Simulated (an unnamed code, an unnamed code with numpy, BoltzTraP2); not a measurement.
# Carriers in Ca2TeS (invented, started as alpha-NaFeO2), part 2 of 2

Wanted: the gap, valleys, effective masses and constant-relaxation-time transport of Ca2TeS (invented, started as alpha-NaFeO2).

unnamed code; DFT PBEsol, scalar-relativistic, plane waves, PAW.

So far, gap on the ground-state mesh (eV): step 2 (a first look on a coarse mesh) 1.73; step 3 (relaxing cell and atoms) 1.16; step 4 (relaxing cell and atoms, k-mesh 9×9×9, smearing width 0.02 eV) 1.20.

### 8. Boltzmann transport at constant relaxation time

Boltzmann transport with one relaxation time: doping only moves the chemical potential, and τ drops out of the Seebeck and Hall coefficients.

This step: DFT PBEsol, scalar-relativistic, plane waves, PAW (unnamed code with numpy post-processing).

Numbers from this step:

* hole density-of-states mass at 300 K: 0.939 m_e, all valleys
* electron density-of-states mass at 300 K: 0.996 m_e, all valleys; rough where light
* gap used: 1.163 eV

Rigid bands, constant relaxation time; rows that the mesh does not resolve are left out; y agrees with x. Transport, by row, the first 40 of 48 rows:

| T (K) | doping (cm^-3, + holes) | mu - E_VBM (eV) | S x (uV/K) | S z (uV/K) | sigma/tau x (1/(Ω m s)) | sigma/tau z (1/(Ω m s)) | kappa_e/tau x (W/(m K s)) | kappa_e/tau z (W/(m K s)) | S² sigma/tau x (W/(m K² s)) | S² sigma/tau z (W/(m K² s)) | R_H, B along z (cm³/C) | Lorenz number (1e-8 V²/K²) | conductivity mass (m_e) | minority/majority carriers | mean S with tau ~ 1/DOS (uV/K) |
| --- | --- | --- | --- | --- | --- | --- | --- | --- | --- | --- | --- | --- | --- | --- | --- |
| 300 | -1.00e21 | 1.503 | -30.8 | -30.9 | 6.28e19 | 5.95e19 | 4.50e14 | 4.27e14 | 5.97e10 | 5.70e10 | -0.0053 | 2.39 | 0.457 | 1.30e-27 | -16 |
| 300 | -3.00e20 | 1.32 | -65 | -65.5 | 2.09e19 | 1.97e19 | 1.42e14 | 1.34e14 | 8.82e10 | 8.44e10 | -0.0175 | 2.27 | 0.413 | 5.00e-24 | -40.5 |
| 300 | -1.00e20 | 1.234 | -119.8 | -121 | 7.34e18 | 6.85e18 | 4.59e13 | 4.29e13 | 1.05e11 | 1.00e11 | -0.0523 | 2.09 | 0.393 | 4.30e-22 | -84.8 |
| 300 | -3.00e19 | 1.179 | -203.7 | -205.3 | 2.27e18 | 2.10e18 | 1.31e13 | 1.22e13 | 9.42e10 | 8.85e10 | -0.174 | 1.93 | 0.382 | 1.20e-20 | -161.7 |
| 300 | -1.00e19 | 1.144 | -291.9 | -293.7 | 7.64e17 | 7.04e17 | 4.27e12 | 3.97e12 | 6.51e10 | 6.07e10 | -0.52 | 1.87 | 0.379 | 1.40e-19 | -247.3 |
| 300 | -3.00e18 | 1.11 | -393.4 | -395.1 | 2.30e17 | 2.12e17 | 1.27e12 | 1.18e12 | 3.56e10 | 3.31e10 | -1.73 | 1.84 | 0.377 | 1.70e-18 | -347.7 |
| 300 | -1.00e18 | 1.081 | -487.4 | -489.1 | 7.68e16 | 7.07e16 | 4.22e11 | 3.91e11 | 1.82e10 | 1.69e10 | -5.19 | 1.83 | 0.377 | 1.60e-17 | -441.3 |
| 300 | -1.00e17 | 1.021 | -685.5 | -687.3 | 7.68e15 | 7.07e15 | 4.21e10 | 3.91e10 | 3.61e9 | 3.34e9 | -51.9 | 1.83 | 0.377 | 1.60e-15 | -639.3 |
| 300 | 1.00e17 | 0.1404 | 685 | 677.1 | 5.83e15 | 2.73e15 | 3.28e10 | 1.42e10 | 2.73e9 | 1.25e9 | 97.3 | 1.85 | 0.588 | 1.60e-15 | 629.2 |
| 300 | 1.00e18 | 0.0805 | 486.9 | 479 | 5.82e16 | 2.73e16 | 3.28e11 | 1.42e11 | 1.38e10 | 6.27e9 | 9.72 | 1.85 | 0.588 | 1.60e-17 | 431.3 |
| 300 | 3.00e18 | 0.0513 | 393 | 385.1 | 1.74e17 | 8.17e16 | 9.87e11 | 4.25e11 | 2.70e10 | 1.21e10 | 3.24 | 1.86 | 0.589 | 1.70e-18 | 337.9 |
| 300 | 1.00e19 | 0.0176 | 292 | 283.9 | 5.79e17 | 2.70e17 | 3.31e12 | 1.42e12 | 4.94e10 | 2.18e10 | 0.97 | 1.88 | 0.592 | 1.40e-19 | 238.2 |
| 300 | 3.00e19 | -0.0181 | 204.5 | 196 | 1.72e18 | 7.91e17 | 1.01e13 | 4.31e12 | 7.19e10 | 3.04e10 | 0.322 | 1.94 | 0.6 | 1.20e-20 | 153.8 |
| 300 | 1.00e20 | -0.0722 | 122 | 112.2 | 5.54e18 | 2.44e18 | 3.50e13 | 1.43e13 | 8.24e10 | 3.07e10 | 0.0955 | 2.08 | 0.626 | 4.30e-22 | 77.4 |
| 300 | 3.00e20 | -0.1532 | 69.2 | 56 | 1.53e19 | 6.06e18 | 1.05e14 | 3.85e13 | 7.32e10 | 1.90e10 | 0.0315 | 2.27 | 0.692 | 6.30e-24 | 30.1 |
| 300 | 1.00e21 | -0.2982 | 40.9 | 5.7 | 4.25e19 | 1.13e19 | 3.08e14 | 7.00e13 | 7.10e10 | 3.67e8 | 0.00946 | 2.37 | 0.877 | 6.90e-27 | 0.8 |
| 600 | -1.00e21 | 1.496 | -60.6 | -60.9 | 6.20e19 | 5.88e19 | 8.44e14 | 8.01e14 | 2.28e11 | 2.18e11 | -0.00532 | 2.27 | 0.462 | 1.90e-14 | -33.1 |
| 600 | -3.00e20 | 1.306 | -119.2 | -119.9 | 2.04e19 | 1.92e19 | 2.54e14 | 2.39e14 | 2.90e11 | 2.77e11 | -0.0176 | 2.07 | 0.422 | 2.60e-12 | -81.5 |
| 600 | -1.00e20 | 1.205 | -194.4 | -195.5 | 7.07e18 | 6.63e18 | 8.20e13 | 7.70e13 | 2.67e11 | 2.54e11 | -0.0526 | 1.93 | 0.407 | 5.40e-11 | -150 |
| 600 | -3.00e19 | 1.126 | -290 | -291.4 | 2.16e18 | 2.02e18 | 2.41e13 | 2.26e13 | 1.82e11 | 1.71e11 | -0.175 | 1.86 | 0.4 | 8.30e-10 | -242.4 |
| 600 | -1.00e19 | 1.064 | -382.2 | -383.7 | 7.24e17 | 6.75e17 | 7.99e12 | 7.48e12 | 1.06e11 | 9.94e10 | -0.525 | 1.84 | 0.398 | 8.20e-9 | -333.5 |
| 600 | -3.00e18 | 1 | -485.1 | -486.6 | 2.18e17 | 2.03e17 | 2.39e12 | 2.24e12 | 5.12e10 | 4.80e10 | -1.75 | 1.83 | 0.398 | 9.50e-8 | -436 |
| 600 | -1.00e18 | 0.9428 | -579.5 | -581 | 7.25e16 | 6.76e16 | 7.96e11 | 7.45e11 | 2.44e10 | 2.28e10 | -5.25 | 1.83 | 0.397 | 8.60e-7 | -530.3 |
| 600 | -1.00e17 | 0.8235 | -777.7 | -779.2 | 7.26e15 | 6.77e15 | 8.11e10 | 7.51e10 | 4.39e9 | 4.11e9 | -52.5 | 1.86 | 0.397 | 8.60e-5 | -728.4 |
| 600 | 1.00e17 | 0.3398 | 784.5 | 762.4 | 5.35e15 | 2.26e15 | 6.38e10 | 2.12e10 | 3.29e9 | 1.31e9 | 96.4 | 1.91 | 0.653 | 8.60e-5 | 718.4 |
| 600 | 1.00e18 | 0.2205 | 586.5 | 564.7 | 5.35e16 | 2.25e16 | 6.17e11 | 1.92e11 | 1.84e10 | 7.19e9 | 9.65 | 1.84 | 0.653 | 8.60e-7 | 520.4 |
| 600 | 3.00e18 | 0.1633 | 492.2 | 470.3 | 1.60e17 | 6.75e16 | 1.85e12 | 5.76e11 | 3.88e10 | 1.49e10 | 3.22 | 1.84 | 0.654 | 9.50e-8 | 426.1 |
| 600 | 1.00e19 | 0.0994 | 389.4 | 367.3 | 5.33e17 | 2.24e17 | 6.18e12 | 1.91e12 | 8.08e10 | 3.02e10 | 0.964 | 1.85 | 0.656 | 8.30e-9 | 323.6 |
| 600 | 3.00e19 | 0.0381 | 297.7 | 274.8 | 1.59e18 | 6.58e17 | 1.86e13 | 5.69e12 | 1.41e11 | 4.97e10 | 0.321 | 1.87 | 0.662 | 8.40e-10 | 232.3 |
| 600 | 1.00e20 | -0.039 | 203.4 | 178 | 5.15e18 | 2.06e18 | 6.26e13 | 1.83e13 | 2.13e11 | 6.52e10 | 0.0959 | 1.93 | 0.684 | 5.70e-11 | 139.1 |
| 600 | 3.00e20 | -0.1325 | 131.5 | 98.3 | 1.45e19 | 5.20e18 | 1.87e14 | 4.80e13 | 2.50e11 | 5.03e10 | 0.0318 | 2.06 | 0.742 | 3.10e-12 | 67.7 |
| 600 | 1.00e21 | -0.2839 | 78.3 | 18.7 | 4.13e19 | 9.88e18 | 5.59e14 | 9.66e13 | 2.53e11 | 3.46e9 | 0.00949 | 2.19 | 0.915 | 5.00e-14 | 19.9 |
| 900 | -1.00e21 | 1.484 | -88.1 | -88.5 | 6.08e19 | 5.77e19 | 1.17e15 | 1.11e15 | 4.72e11 | 4.52e11 | -0.00534 | 2.14 | 0.471 | 7.20e-10 | -51.3 |
| 900 | -3.00e20 | 1.28 | -160.9 | -161.6 | 1.98e19 | 1.87e19 | 3.49e14 | 3.30e14 | 5.13e11 | 4.89e11 | -0.0177 | 1.96 | 0.435 | 3.30e-8 | -116.2 |
| 900 | -1.00e20 | 1.159 | -243.8 | -244.9 | 6.81e18 | 6.41e18 | 1.15e14 | 1.08e14 | 4.05e11 | 3.84e11 | -0.0529 | 1.87 | 0.422 | 4.70e-7 | -195.1 |
| 900 | -3.00e19 | 1.052 | -343 | -344.2 | 2.07e18 | 1.94e18 | 3.41e13 | 3.20e13 | 2.43e11 | 2.30e11 | -0.176 | 1.83 | 0.417 | 6.30e-6 | -292.4 |
| 900 | -1.00e19 | 0.9634 | -436.2 | -437.5 | 6.92e17 | 6.49e17 | 1.14e13 | 1.07e13 | 1.32e11 | 1.24e11 | -0.528 | 1.83 | 0.416 | 5.90e-5 | -385.1 |
| 900 | -3.00e18 | 0.8687 | -538.7 | -540.4 | 2.08e17 | 1.95e17 | 3.66e12 | 3.28e12 | 6.04e10 | 5.70e10 | -1.76 | 1.93 | 0.415 | 6.70e-4 | -487.6 |
| 900 | -1.00e18 | 0.7835 | -626.4 | -632.1 | 7.00e16 | 6.55e16 | 1.92e12 | 1.34e12 | 2.75e10 | 2.62e10 | -5.18 | 2.81 | 0.414 | 0.006 | -577.4 |
| 900 | -1.00e17 | 0.6318 | -502.7 | -675.9 | 1.20e16 | 1.00e16 | 4.78e12 | 1.95e12 | 3.02e9 | 4.58e9 | -18.5 | 37.7 | - | 0.3 | -539.8 |

Mean of the diagonal. Table of Seebeck coefficient by p-type doping:

| p-type doping (cm^-3) | 300 K (μV/K) | 600 K (μV/K) | 900 K (μV/K) |
| --- | --- | --- | --- |
| 1.0e17 | 682 | 777 | 169 |
| 1.0e18 | 484 | 579 | 615 |
| 3.0e18 | 390 | 485 | 540 |
| 1.0e19 | 289 | 382 | 439 |
| 3.0e19 | 202 | 290 | 346 |
| 1.0e20 | 119 | 195 | 247 |
| 3.0e20 | 64.8 | 120 | 164 |
| 1.0e21 | 29.1 | 58.4 | 87 |

The density of states has structure finer than the step of the table below, so its rows give means over 0.1 eV, whole bins alone (the curve runs from -1.5 to 2.66 eV). Peaks (eV: height): -0.96: 3.49.

Density of states against energy, zero at the valence-band maximum; means over each step:

energy (eV), density of states (states/eV/cell) and a bar:
```
     -1.4       2.90 ##############################
     -1.3       2.39 #########################
     -1.2       2.25 #######################
     -1.1       2.28 ########################
     -1.0       2.75 ############################
     -0.9       2.54 ##########################
     -0.8       1.86 ###################
     -0.7       1.52 ################
     -0.6       1.28 #############
     -0.5       1.15 ############
     -0.4       1.05 ###########
     -0.3       0.74 ########
     -0.2       0.43 ####
     -0.1       0.24 ##
      0.0       0.05 #
      0.1       0.00 
      0.2       0.00 
      0.3       0.00 
      0.4       0.00 
      0.5       0.00 
      0.6       0.00 
      0.7       0.00 
      0.8       0.00 
      0.9       0.00 
      1.0       0.00 
      1.1       0.00 
      1.2       0.12 #
      1.3       0.28 ###
      1.4       0.39 ####
      1.5       0.50 #####
      1.6       0.61 ######
      1.7       0.72 #######
      1.8       0.84 #########
      1.9       0.96 ##########
      2.0       1.10 ###########
      2.1       1.26 #############
      2.2       1.55 ################
      2.3       1.77 ##################
      2.4       1.72 ##################
      2.5       1.68 #################
      2.6       1.68 #################
```

The hot, lightly doped rows show conduction by both carriers. Its onset is set by the gap, which a semilocal level does not get right.

Settings: bands on 18×18×18 points, 3243 star functions (5 a point), sums on 120×120×120; no shift of the gap.

The thermal density-of-states mass of electrons, 1.00 mₑ, agrees with 0.97 mₑ from the curvature and the valley count.

### 9. The same bands in BoltzTraP2

A public code on the same bands checks the own sums.

This step: DFT PBEsol, scalar-relativistic, plane waves, PAW; rigid bands, constant relaxation time (BoltzTraP2 26.3.1).

The run is started by

```
btp2 -vv -n 2 interpolate -m 3 -e -0.1 -E 0.1 boltztrap.boltztrap
btp2 -vv -n 2 integrate interpolation.bt2 300:801:250
```

Wall time 5.9 s (2 threads of Arm Neoverse V1, shared host); peak memory 0.96 GiB.

Resolved: 1.6 or more steps of the interpolation mesh to the thermal or Fermi wavevector, and some 400 points in the thermal shell; interpolated between the rows of .condtens and .halltens to the stated doping; y agrees with x. Transport, by row:

| T (K) | doping (cm^-3, + holes) | mu - E_VBM (eV) | S x (uV/K) | S z (uV/K) | sigma/tau x (1/(Ω m s)) | sigma/tau z (1/(Ω m s)) | kappa_e/tau x (W/(m K s)) | kappa_e/tau z (W/(m K s)) | R_H xyz, B along z (cm³/C) | resolved by the mesh |
| --- | --- | --- | --- | --- | --- | --- | --- | --- | --- | --- |
| 300 | -1.00e21 | 1.503 | -32.5 | -30 | 6.30e19 | 5.95e19 | 4.46e14 | 4.25e14 | -0.0053 | yes |
| 300 | -3.00e20 | 1.32 | -63.4 | -66.3 | 2.11e19 | 1.98e19 | 1.40e14 | 1.33e14 | -0.0173 | no |
| 300 | -1.00e20 | 1.234 | -118.3 | -121.4 | 7.35e18 | 6.82e18 | 4.65e13 | 4.27e13 | -0.0523 | no |
| 300 | -3.00e19 | 1.179 | -202.8 | -206.2 | 2.29e18 | 2.08e18 | 1.32e13 | 1.22e13 | -0.172 | no |
| 300 | -1.00e19 | 1.143 | -291.5 | -292.5 | 7.70e17 | 7.00e17 | 4.26e12 | 4.09e12 | -0.515 | no |
| 300 | -1.00e18 | 1.08 | -487.9 | -485.9 | 7.69e16 | 7.06e16 | 4.15e11 | 4.11e11 | -5.17 | no |
| 300 | 1.00e18 | 0.081 | 486.9 | 476.3 | 5.81e16 | 2.78e16 | 3.15e11 | 1.43e11 | 9.7 | yes |
| 300 | 1.00e19 | 0.018 | 289.5 | 281.5 | 5.81e17 | 2.74e17 | 3.30e12 | 1.43e12 | 0.964 | yes |
| 300 | 3.00e19 | -0.0176 | 201.3 | 193.7 | 1.70e18 | 7.95e17 | 1.05e13 | 4.31e12 | 0.322 | yes |
| 300 | 1.00e20 | -0.0719 | 126.2 | 110.9 | 5.45e18 | 2.42e18 | 3.43e13 | 1.46e13 | 0.0968 | yes |
| 300 | 3.00e20 | -0.1533 | 71.3 | 56 | 1.50e19 | 6.05e18 | 1.10e14 | 3.84e13 | 0.0318 | yes |
| 300 | 1.00e21 | -0.2982 | 48.5 | 5.2 | 4.14e19 | 1.13e19 | 3.16e14 | 7.00e13 | 0.00945 | yes |
| 550 | -1.00e21 | 1.498 | -55.6 | -55.7 | 6.21e19 | 5.88e19 | 7.80e14 | 7.44e14 | -0.00532 | yes |
| 550 | -3.00e20 | 1.309 | -110.7 | -111.8 | 2.05e19 | 1.94e19 | 2.36e14 | 2.22e14 | -0.0176 | yes |
| 550 | -1.00e20 | 1.211 | -183.7 | -185.9 | 7.12e18 | 6.66e18 | 7.65e13 | 7.13e13 | -0.0525 | yes |
| 550 | -3.00e19 | 1.136 | -278.1 | -280.8 | 2.18e18 | 2.02e18 | 2.24e13 | 2.09e13 | -0.174 | yes |
| 550 | -1.00e19 | 1.079 | -370 | -372.5 | 7.32e17 | 6.77e17 | 7.40e12 | 6.93e12 | -0.522 | yes |
| 550 | -1.00e18 | 0.9673 | -567.2 | -569.5 | 7.34e16 | 6.79e16 | 7.36e11 | 6.90e11 | -5.22 | yes |
| 550 | 1.00e18 | 0.1955 | 573.4 | 553.1 | 5.41e16 | 2.34e16 | 5.73e11 | 1.93e11 | 9.67 | yes |
| 550 | 1.00e19 | 0.0841 | 376.5 | 356 | 5.38e17 | 2.32e17 | 5.76e12 | 1.92e12 | 0.966 | yes |
| 550 | 3.00e19 | 0.0272 | 285.3 | 264.1 | 1.60e18 | 6.82e17 | 1.74e13 | 5.72e12 | 0.322 | yes |
| 550 | 1.00e20 | -0.0459 | 192.6 | 169.1 | 5.20e18 | 2.12e18 | 5.82e13 | 1.84e13 | 0.0963 | yes |
| 550 | 3.00e20 | -0.137 | 122.4 | 92.7 | 1.47e19 | 5.36e18 | 1.75e14 | 4.80e13 | 0.0318 | yes |
| 550 | 1.00e21 | -0.2867 | 72.7 | 15.9 | 4.15e19 | 1.01e19 | 5.22e14 | 9.38e13 | 0.00946 | yes |
| 800 | -1.00e21 | 1.488 | -79.2 | -79.5 | 6.12e19 | 5.80e19 | 1.07e15 | 1.02e15 | -0.00534 | yes |
| 800 | -3.00e20 | 1.29 | -147.9 | -148.7 | 2.00e19 | 1.89e19 | 3.19e14 | 3.00e14 | -0.0177 | yes |
| 800 | -1.00e20 | 1.176 | -228.7 | -230.3 | 6.90e18 | 6.48e18 | 1.04e14 | 9.75e13 | -0.0528 | yes |
| 800 | -3.00e19 | 1.079 | -327 | -328.9 | 2.10e18 | 1.96e18 | 3.09e13 | 2.89e13 | -0.176 | yes |
| 800 | -1.00e19 | 0.9986 | -420 | -422 | 7.03e17 | 6.57e17 | 1.03e13 | 9.60e12 | -0.527 | yes |
| 800 | -1.00e18 | 0.838 | -616.7 | -619.2 | 7.05e16 | 6.58e16 | 1.11e12 | 9.90e11 | -5.25 | yes |
| 800 | 1.00e18 | 0.3293 | 630 | 592.3 | 5.03e16 | 1.94e16 | 9.00e11 | 2.96e11 | 9.67 | yes |
| 800 | 1.00e19 | 0.169 | 434.2 | 398.3 | 5.01e17 | 1.92e17 | 7.80e12 | 1.86e12 | 0.969 | yes |
| 800 | 3.00e19 | 0.0897 | 341.5 | 305 | 1.49e18 | 5.65e17 | 2.34e13 | 5.50e12 | 0.323 | yes |
| 800 | 1.00e20 | -0.0051 | 244.4 | 205.3 | 4.87e18 | 1.77e18 | 7.76e13 | 1.75e13 | 0.0966 | yes |
| 800 | 3.00e20 | -0.1105 | 165.8 | 119.6 | 1.39e19 | 4.53e18 | 2.29e14 | 4.62e13 | 0.032 | yes |
| 800 | 1.00e21 | -0.2707 | 100.2 | 31.6 | 4.02e19 | 8.94e18 | 6.91e14 | 1.06e14 | 0.00946 | yes |

Where its mesh resolves the carriers it lies within 5 µV/K of the own sums, in the mean over directions.

### 10. Another input tried

In this try the input is made faulty on purpose, to show what that does.

An input tried on the way.

This step: DFT PBEsol, scalar-relativistic, plane waves, PAW (unnamed code).

input.yaml reads:

```yaml
crystal:
  lattice:
    - [2.099794409, 1.2123168673, 6.9344910641]
    - [-2.099794409, 1.2123168673, 6.9344910641]
    - [0.0, -2.4246337345, 6.9344910641]
  atoms:
    - { symbol: S, position: [1.0, 0.0, 0.0] }
    - { symbol: Te, position: [0.5, 0.5, 0.5] }
    - { symbol: Ca, position: [0.2585886154, 0.2585886154, 0.2585886154] }
    - { symbol: Ca, position: [0.7414113846, 0.7414113846, 0.7414113846] }
kpoints:
  mp_grid: { grid: [10, 10, 10] }
hamiltonian:
  xc: pbesol
scf:
  occupations: { method: fixed }
output:
  forces: true
  stress: true
  eigenvalues: true
phonons:
  method: dfpt
  qmesh: [2, 2, 2]
  carrier_mobility: {}
```

The run is started by

```
dft run input.yaml --threads 2 --pin off --max-ram 5120MiB --backend cpu --events-out ev --progress --plain --runs-dir out
```

The job ended after 0.03 s (2 threads; peak memory 0.031 GiB).

The input was rejected at the start.

The program's message: “Error: invalid value for `phonons.carrier_mobility`: set with method: dfpt — the carriers' mobility is built on the displaced supercells of the finite-displacement method alone, not yet on the respons …”

The fault put into the input: carrier mobility asked with linear response; it is built on displaced supercells, so the method must be fd.

### 11. A request that does not fit, k-mesh 10×10×10

Changes to input.yaml since step 10:

```diff
@@ -20,5 +20,2 @@
   eigenvalues: true
-phonons:
-  method: dfpt
-  qmesh: [2, 2, 2]
-  carrier_mobility: {}
+  eigenstates: { kpoints: [[0, 0, 0]], nscf_kmesh: { grid: [4, 4, 4] } }
```

Wall time 0.13 s (2 threads); peak memory 0.088 GiB.

The input was rejected at the start.

The program's message: “Error: inconsistent input (output.eigenstates.nscf_kmesh, output.eigenstates.kpoints): are both given — the table is made on a mesh or at listed k-points; remove one”

The fault put into the input: a mesh and a list of points at once; the table takes one of them.

### 12. Outcome

```yaml
gap: 1.163 eV, indirect
valence_band_maximum: Γ
conduction_band_minimum: F
electron_masses_m: 0.253, 0.283, 1.42
electron_valleys: 3
hole_masses_along_100_from_the_top_branch_down_m: 0.714, 0.175
hole_masses_along_001_from_the_top_branch_down_m: 0.878, 0.878
seebeck_coefficient_at_300_k_n_type_1e19_cm_minus3_x_y_z: -292, -292, -294 µV/K
seebeck_coefficient_at_300_k_p_type_1e19_cm_minus3_x_y_z: 292, 292, 284 µV/K
```

In words: Ca2TeS (invented, started as alpha-NaFeO2) has an indirect gap of 1.16 eV at this level, from Γ to F, with conductivity masses of 0.37 mₑ (from the curvature) for electrons and 0.59 mₑ (thermal average) for holes. The conduction valley is strongly anisotropic: its heaviest mass is 5.6 times its lightest. The valence top is 2-fold degenerate, so holes have several branches whose masses depend on direction. At 1e20 cm⁻³ and 300 K the power factor over τ is larger for electrons, by a factor of 1.6; equal relaxation times are assumed, which favours heavy bands. At low doping and high temperature, carriers excited across this gap cut the Seebeck coefficient and raise the Lorenz number. BoltzTraP2 and the finer own interpolation differ by 2 µV/K in the median over 7 shared points, 5 at most. Between 1e17 and 1e18 cm⁻³ the Seebeck coefficient of holes falls by 198 µV/K, the (k/e) ln 10 = 198 µV/K a decade of a non-degenerate gas. The Lorenz number goes from 1.85 there (1.86 for one parabolic band at constant τ) to 2.37 at 1e21 cm⁻³, near the degenerate limit of 2.44, in 1e-8 V²/K². Semilocal functionals usually give gaps that are too small, and light masses that are too light along with them. Spin–orbit coupling is left out, which can shift and split bands of the heavier elements. The structure was built on a prototype and is not known to exist; its stability against other structures was not tested.

[Launcher and loader lines and one remark on files are left out of these logs.]

[Logs are printed without paths, hosts, clocks, repeated set-up lines and the standing remarks that a program may print on its own settings, such as how far it seeks lower states.]

[Hosts, paths, dates, database ids (printed as entryN), source tags and the programs' standing remarks are cut or masked in the printed files.]
